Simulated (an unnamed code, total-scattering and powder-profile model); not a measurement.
# The PDF of ZnS3

Space group P-42_1m (no. 113), a = 6.5303 Å, c = 4.2866 Å.

```
site  atom       x       y       z
  2a    Zn       0       0       0
  4e     S  0.1829  0.6829  0.9078
  2c     S       0     1/2  0.1857
```

The structure is made up (other elements in a known structure type) and was relaxed with DFT (r2SCAN) in that symmetry; it need not be stable.

G(r) = 4πr[ρ(r) − ρ₀] is calculated in real space: each pair gives a Gaussian of variance (Ui + Uj)(1 − δ₂/r² + Qbroad²r²) and weight bi bj/⟨b⟩², damped by exp(−(Qdamp r)²/2) and cut at Qmax. Settings: X-ray weights (bi = Z), Uiso Zn 0.0098, S 0.0114 Å², Qmax 27 Å⁻¹, Qdamp 0.03 Å⁻¹, Qbroad 0.017 Å⁻¹, δ₂ 1 Å², r up to 10.0 Å.

Q: Where are the maxima of G(r), and which pairs make the first ones?

| maximum (Å) | G (Å⁻²) | heaviest pairs near it |
| --- | --- | --- |
| 2.42 | 1.8 | Zn–S 2.423 Å, 4 per Zn on average |
| 3.40 | 1.8 | Zn–S 3.361 Å, 4 per Zn on average; S–S 3.472 to 3.526 Å, 4 per S on average |

Weights bi bj/⟨b⟩² an atom pair: Zn–Zn 2.37, Zn–S 1.26, S–S 0.67.

Further pairs under 3.3 Å, not among the heaviest above: S–S 2.067 Å, 1.3 per S; S–S 2.956 Å, 1.3 per S.

Maxima of clear prominence from the shortest distance on, r in Å (G in Å⁻²): 2.42 (1.8), 3.40 (1.8), 4.68 (3.6), 6.34 (2.0), 7.38 (0.0), 7.90 (1.6), 8.46 (-0.2), 8.86 (-0.3).

r (Å), G (Å⁻²) and a bar from the least value:
```
     0.90      -0.49 ########
     1.05      -0.58 ########
     1.20      -0.66 #######
     1.35      -0.74 #######
     1.50      -0.82 #######
     1.65      -0.90 ######
     1.80      -0.86 ######
     1.95      -0.40 #########
     2.10      -0.04 ###########
     2.25       0.48 #############
     2.40       1.80 #####################
     2.55       0.59 ##############
     2.70      -1.00 ######
     2.85      -1.06 #####
     3.00      -0.95 ######
     3.15      -0.61 ########
     3.30       1.09 #################
     3.45       1.60 ###################
     3.60      -0.22 ##########
     3.75      -1.67 ##
     3.90      -2.06 
     4.05      -1.85 #
     4.20      -1.02 ######
     4.35      -0.14 ##########
     4.50       1.73 ####################
     4.65       3.58 ##############################
     4.80       2.80 ##########################
     4.95       0.60 ##############
     5.10      -0.94 ######
     5.25      -0.90 ######
     5.40      -0.91 ######
     5.55      -0.83 #######
     5.70      -0.60 ########
     5.85      -0.58 ########
     6.00       0.27 ############
     6.15       1.27 ##################
     6.30       1.95 #####################
     6.45       1.77 ####################
     6.60       0.60 ##############
     6.75      -0.91 ######
     6.90      -1.22 ####
     7.05      -1.74 ##
     7.20      -1.38 ####
     7.35      -0.02 ###########
     7.50      -0.59 ########
     7.65      -0.64 ########
     7.80       1.08 #################
     7.95       1.46 ###################
     8.10       0.41 #############
     8.25      -0.56 ########
     8.40      -0.25 ##########
     8.55      -0.37 #########
     8.70      -0.70 #######
     8.85      -0.28 #########
     9.00      -0.89 ######
     9.15      -0.86 ######
     9.30      -0.03 ###########
     9.45      -0.27 ##########
     9.60       0.02 ###########
     9.75       1.26 ##################
     9.90       1.84 #####################
```

Partial contributions at the maxima (each with its share of the baseline):

```csv
r (Å),Zn-Zn,Zn-S,S-S
2.40,-0.2,2.5,-0.5
3.40,-0.3,1.2,0.9
4.70,0.9,2.4,0.3
6.35,1.9,-1.1,1.2
7.40,-0.6,0.8,-0.2
7.90,0.7,0.1,0.7
8.45,-0.4,0.4,-0.1
8.85,-0.6,1.1,-0.7
```

The run (unnamed code, cell relaxation, r2SCAN, ZnS3, 8 atoms, k-mesh 4×4×7, cutoff 500 eV) took 37 s on 4 threads of AMD EPYC 9B45 (Zen 5), shared host.

[Logs are printed without paths, hosts, clocks, repeated set-up lines and the standing remarks that a program may print on its own settings, such as how far it seeks lower states.]

[A formula made up here can match a known compound.]
